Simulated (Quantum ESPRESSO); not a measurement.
# 2H-WSe2 on blue phosphorene, AA stacking: a series in the field along the normal, part 2 of 4

Wanted: a table for 2H-WSe2 on blue phosphorene, AA stacking against the field along the normal, and what can be fitted to it.

Quantum ESPRESSO 7.5; plane-wave DFT, PBE, GBRV ultrasoft pseudopotentials.

So far. Step 2 (Relaxing cell and ions of the reference):  The last row is no step: it is a fresh SCF in the final cell with a new plane-wave basis, +1 meV from the row before.

### Step 3. Self-consistent run, 0 V/Å

The self-consistent run of this member.

Level of this step: plane-wave DFT, PBE, GBRV ultrasoft pseudopotentials (Quantum ESPRESSO 7.5).

Contents of m0.scf.in:

```
&control
  prefix = 'm0.scf'
  outdir = './out'
  pseudo_dir = './pseudo'
  calculation = 'scf'
  tprnfor = .true.
  tefield = .true.
  dipfield = .true.
/
&system
  ibrav = 0
  nat = 5
  ntyp = 3
  ecutwfc = 40
  ecutrho = 200
  occupations = 'smearing'
  smearing = 'fd'
  degauss = 0.002
  edir = 3
  emaxpos = 0.97
  eopreg = 0.04
  eamp = 0.0
  nbnd = 24
/
&electrons
  conv_thr = 1e-09
  mixing_beta = 0.4
  electron_maxstep = 120
  mixing_mode = 'plain'
/
ATOMIC_SPECIES
  P   30.9738  p_pbe_v1.5.uspp.F.UPF
  Se  78.9710  se_pbe_v1.uspp.F.UPF
  W   183.8400  w_pbe_v1.2.uspp.F.UPF
CELL_PARAMETERS angstrom
  3.27190876900000 0.00000000000000 0.00000000000000
  -1.63595438400000 2.83355611300000 0.00000000000000
  0.00000000000000 0.00000000000000 25.18034793400000
ATOMIC_POSITIONS crystal
  P   0.666666666700 0.333333333300 0.328846610400
  P   0.333333333300 0.666666666700 0.378129356200
  Se  0.333333333300 0.666666666700 0.526804004100
  W   0.000000000000 0.000000000000 0.593965523800
  Se  0.333333333300 0.666666666700 0.661120905000
K_POINTS automatic
  12 12 1 0 0 0
```

On the command line:

```sh
OMP_NUM_THREADS=1 mpirun -n 4 pw.x -nk 4 -in m0.scf.in > m0.scf.out
```

The log of the run:

```text
[banner, memory and clock lines left out]
Program PWSCF v.7.5 starts
[citation notice left out]

[...]
bravais-lattice index     =            0
     lattice parameter (alat)  =       6.1830  a.u.
     unit-cell volume          =    1575.4018 (a.u.)^3
     number of atoms/cell      =            5
     number of atomic types    =            3
     number of electrons       =        36.00
     number of Kohn-Sham states=           24
     kinetic-energy cutoff     =      40.0000  Ry
     charge density cutoff     =     200.0000  Ry
     scf convergence threshold =      1.0E-09
     mixing beta               =       0.4000
     number of iterations used =            8  plain     mixing
     Exchange-correlation= SLA  PW   PBE  PBE
                           (   1   4   3   4   0   0   0)

[...]
PseudoPot. # 1 for P  read from file:
     ./pseudo/p_pbe_v1.5.uspp.F.UPF
     Pseudo is Ultrasoft + core correction, Zval =  5.0
     Generated by new atomic code, or converted to UPF format
     Using radial grid of  903 points,  6 beta functions with:
                l(1) =   0
                l(2) =   0
                l(3) =   1
                l(4) =   1
                l(5) =   2
                l(6) =   2
     Q(r) pseudized with  8 coefficients,  rinner =    1.300   1.300   1.300
                                                       1.300   1.300

     PseudoPot. # 2 for Se read from file:
     ./pseudo/se_pbe_v1.uspp.F.UPF
     Pseudo is Ultrasoft + core correction, Zval =  6.0
     Generated by new atomic code, or converted to UPF format
     Using radial grid of  877 points,  6 beta functions with:
                l(1) =   0
                l(2) =   0
                l(3) =   1
                l(4) =   1
                l(5) =   2
                l(6) =   2
     Q(r) pseudized with  8 coefficients,  rinner =    1.300   1.300   1.300
                                                       1.300   1.300

     PseudoPot. # 3 for W  read from file:
     ./pseudo/w_pbe_v1.2.uspp.F.UPF
     Pseudo is Ultrasoft + core correction, Zval = 14.0
     Generated by new atomic code, or converted to UPF format
     Using radial grid of  923 points,  8 beta functions with:
                l(1) =   0
                l(2) =   0
                l(3) =   0
                l(4) =   1
                l(5) =   1
                l(6) =   2
                l(7) =   2
                l(8) =   3
     Q(r) pseudized with  6 coefficients,  rinner =    1.350   1.350   1.350
                                                       1.350   1.350   1.350
                                                       1.350

     atomic species   valence    mass     pseudopotential
     P                 5.00    30.97380     P ( 1.00)
     Se                6.00    78.97100     Se( 1.00)
     W                14.00   183.84000     W ( 1.00)

     No symmetry found

[...]
number of k points=    74  Fermi-Dirac smearing, width (Ry)=  0.0020
[...]
Dense  grid:    75023 G-vectors     FFT dimensions: (  27,  27, 216)

     Smooth grid:    53975 G-vectors     FFT dimensions: (  25,  25, 192)

     Initial potential from superposition of free atoms

     starting charge      35.8992, renormalised to      36.0000

     negative rho (up, down):  6.385E-02 0.000E+00

     Adding external electric field

     Computed dipole along edir(3) :
        Dipole                0.3176 Ry au,          0.8073 Debye
        Dipole field          0.0025 Ry au,

        Potential amp.       -0.2315 Ry
        Total length         45.6806 bohr

     Starting wfcs are   29 randomized atomic wfcs

     per-process dynamical memory:   107.1 Mb

     Self-consistent Calculation

     iteration #  1     ecut=    40.00 Ry     beta= 0.40
     Davidson diagonalization with overlap
     ethr =  1.00E-02,  avg # of iterations =  2.9

     negative rho (up, down):  6.532E-02 0.000E+00

     Adding external electric field

     Computed dipole along edir(3) :
        Dipole               -3.5601 Ry au,         -9.0488 Debye
        Dipole field         -0.0284 Ry au,

        Potential amp.        2.5944 Ry
        Total length         45.6806 bohr

     total energy              =    -276.01935177 Ry
     estimated scf accuracy    <       2.45178758 Ry

     iteration #  2     ecut=    40.00 Ry     beta= 0.40
[...]
negative rho (up, down):  6.494E-02 0.000E+00

[...]
Dipole                0.7570 Ry au,          1.9241 Debye
[...]
total energy              =    -261.43691005 Ry
     estimated scf accuracy    <    1201.23717756 Ry

     iteration #  3     ecut=    40.00 Ry     beta= 0.40
[...]
negative rho (up, down):  6.500E-02 0.000E+00

[...]
Dipole                0.7087 Ry au,          1.8013 Debye
[...]
total energy              =    -277.38760356 Ry
     estimated scf accuracy    <       1.03098464 Ry

     iteration #  4     ecut=    40.00 Ry     beta= 0.40
[...]
negative rho (up, down):  6.531E-02 0.000E+00

[...]
Dipole                0.5624 Ry au,          1.4295 Debye
[...]
total energy              =    -277.48555183 Ry
     estimated scf accuracy    <       0.09154055 Ry

     iteration #  5     ecut=    40.00 Ry     beta= 0.40
[...]
negative rho (up, down):  6.573E-02 0.000E+00

[...]
Dipole                0.5589 Ry au,          1.4206 Debye
[...]
total energy              =    -277.49729550 Ry
     estimated scf accuracy    <       0.06351494 Ry

     iteration #  6     ecut=    40.00 Ry     beta= 0.40
[...]
negative rho (up, down):  6.631E-02 0.000E+00

[...]
Dipole                0.4313 Ry au,          1.0961 Debye
[...]
total energy              =    -277.49842582 Ry
     estimated scf accuracy    <       0.03899738 Ry

[...]
iteration # 17     ecut=    40.00 Ry     beta= 0.40
[...]
negative rho (up, down):  6.704E-02 0.000E+00

[...]
Dipole                0.0006 Ry au,          0.0016 Debye
[...]
total energy              =    -277.49308151 Ry
     estimated scf accuracy    <       0.00000005 Ry

     iteration # 18     ecut=    40.00 Ry     beta= 0.40
[...]
negative rho (up, down):  6.705E-02 0.000E+00

[...]
Dipole                0.0006 Ry au,          0.0014 Debye
[...]
total energy              =    -277.49308157 Ry
     estimated scf accuracy    <       0.00000002 Ry

     iteration # 19     ecut=    40.00 Ry     beta= 0.40
[...]
negative rho (up, down):  6.704E-02 0.000E+00

[...]
Dipole                0.0006 Ry au,          0.0015 Debye
[...]
total energy              =    -277.49308157 Ry
     estimated scf accuracy    <          2.6E-09 Ry

     iteration # 20     ecut=    40.00 Ry     beta= 0.40
[...]
negative rho (up, down):  6.704E-02 0.000E+00

[...]
Dipole                0.0006 Ry au,          0.0015 Debye
[...]
End of self-consistent calculation

          k = 0.0000 0.0000 0.0000 (  6779 PWs)   bands (ev):

   -72.9376 -37.1901 -37.0376 -37.0376 -14.1880 -13.7506 -12.5223  -6.4840
    -5.1815  -1.4061  -1.1581  -1.1581  -0.2954  -0.1375  -0.1375  -0.0210
    -0.0210   0.7554   3.8191   3.8947   3.8948   4.1330   4.1330   4.2737

          k = 0.0000 0.0962 0.0000 (  6757 PWs)   bands (ev):

   -72.9369 -37.1870 -37.0539 -37.0412 -14.0755 -13.6437 -12.4667  -6.4069
    -5.0447  -1.5441  -1.4805  -1.0538  -1.0226  -0.3879  -0.3877  -0.2033
     0.0575   0.7306   3.5755   3.8220   3.8922   4.1269   4.2195   4.3166

[...]
the Fermi energy is     1.4857 ev

!    total energy              =    -277.49308157 Ry
     estimated scf accuracy    <          2.7E-10 Ry
     smearing contrib. (-TS)   =      -0.00000000 Ry
     internal energy E=F+TS    =    -277.49308157 Ry

     The total energy is F=E-TS. E is the sum of the following terms:
     one-electron contribution =   -1532.32078279 Ry
     hartree contribution      =     770.29324062 Ry
     xc contribution           =    -112.52524016 Ry
     ewald contribution        =     597.05970076 Ry
     electric field correction =       0.00000000 Ry

     convergence has been achieved in  20 iterations

     negative rho (up, down):  6.704E-02 0.000E+00

     Forces acting on atoms (cartesian axes, Ry/au):

     atom    1 type  1   force =    -0.00000004    0.00000010   -0.00248891
     atom    2 type  1   force =    -0.00000001    0.00000002   -0.00214471
     atom    3 type  2   force =    -0.00000002    0.00000006   -0.00147011
     atom    4 type  3   force =     0.00000009   -0.00000022    0.00125049
     atom    5 type  2   force =    -0.00000003    0.00000003    0.00485324

     Total force =     0.006170     Total SCF correction =     0.000058

[...]
```

Elapsed: 2.3 min, on 4 MPI ranks of Arm Neoverse V1, shared host; peak memory 1 GiB; 9.3 min of CPU time.

Numbers from this step:

- free energy: -3775.4857 eV
- Fermi energy: 1.486 eV
- dipole along the normal: 3.12e-4 e·Å
- valence top, on the run's zero: 1.106 eV
- conduction bottom, on the run's zero: 1.901 eV
- gap by band count: 0.7955 eV

### Step 4. Electrostatic potential, 0 V/Å

plot_num = 11 writes the bare and Hartree potential, from which vacuum levels or, in a crystal, the mean potential are read.

Contents of m0.pot.in:

```
&inputpp
  prefix = 'm0.scf'
  outdir = './out'
  filplot = 'm0.pot.dat'
  plot_num = 11
/
```

On the command line:

```sh
OMP_NUM_THREADS=1 mpirun -n 4 pp.x -in m0.pot.in > m0.pot.out
```

The log of the run:

```text
[banner, memory and clock lines left out]
Program POST-PROC v.7.5 starts

          URL

     ./out/m0.scf.save/

     IMPORTANT: XC functional enforced from input :
     Exchange-correlation= PBE
                           (   1   4   3   4   0   0   0)
     Any further DFT definition will be discarded
     Please, verify this is what you really want

     negative rho (up, down):  6.704E-02 0.000E+00

     Adding external electric field

     Computed dipole along edir(3) :
        Dipole                0.0006 Ry au,          0.0015 Debye
        Dipole field          0.0000 Ry au,

        Potential amp.       -0.0004 Ry
        Total length         45.6806 bohr

     Calling punch_plot, plot_num =  11

     Adding external electric field

     Computed dipole along edir(3) :
        Dipole                0.0006 Ry au,          0.0015 Debye
        Dipole field          0.0000 Ry au,

        Potential amp.       -0.0004 Ry
        Total length         45.6806 bohr

     Writing data to file  m0.pot.dat
     Message from routine chdens:
     namelist plot not found or invalid, exiting
```

Elapsed: 1.3 s, on 4 MPI ranks; peak memory 0.16 GiB; 4.9 s of CPU time.

Numbers from this step:

| Property | Result |
| --- | --- |
| slope of the potential above | 6.04e-5 eV/Å |
| upper vacuum line continued to the top atoms, over the valence top | 5.045 eV |
| slope of the potential below | -6.22e-5 eV/Å |
| lower vacuum line continued to the bottom atoms, over the valence top | 5.051 eV |
| vacuum level at the upper face over the valence top of the mesh | 5.045 eV |
| vacuum level at the lower face over the valence top of the mesh | 5.051 eV |

The potential energy, planar mean oscillates, so the rows of the table below give means over windows of 2.56 Å about each position, cut where the curve ends. Its maxima inside the range that stand out by 2 % of the span (Å: eV): 8.9: -9.66, 11.4: 4.56, 14.1: -5.44, 15.9: -5.36. Its minima: 8.3: -14.1, 9.4: -14.1, 13.3: -16.6, 14.9: -11.4, 16.7: -16.6.

Electrostatic potential energy of an electron, with the sawtooth; zero at the highest filled level of the SCF mesh. The potential energy, planar mean by z; means over each step:

z (Å), potential energy, planar mean (eV) and a bar from the least value:
```
     1.28        5.1 ##############################
     3.84        5.1 ##############################
     6.40        3.9 ############################
     8.96      -10.5 
    11.52        2.4 #########################
    14.08      -10.5 
    16.64       -7.2 ######
    19.20        4.9 ##############################
    21.76        5.0 ##############################
    24.32        5.0 ##############################
```

(Continued in part 3 of 4.)

[Logs are printed without paths, hosts, clocks, repeated set-up lines and the standing remarks that a program may print on its own settings, such as how far it seeks lower states.]

[Hosts, paths, dates, database ids (printed as entryN), source tags and the programs' standing remarks are cut or masked in the printed files.]

[Maps of the electrostatic potential energy from the unnamed code leave out the sawtooth potential of an applied field or a dipole correction, so their vacuum need not be flat; planar profiles and work functions include it.]
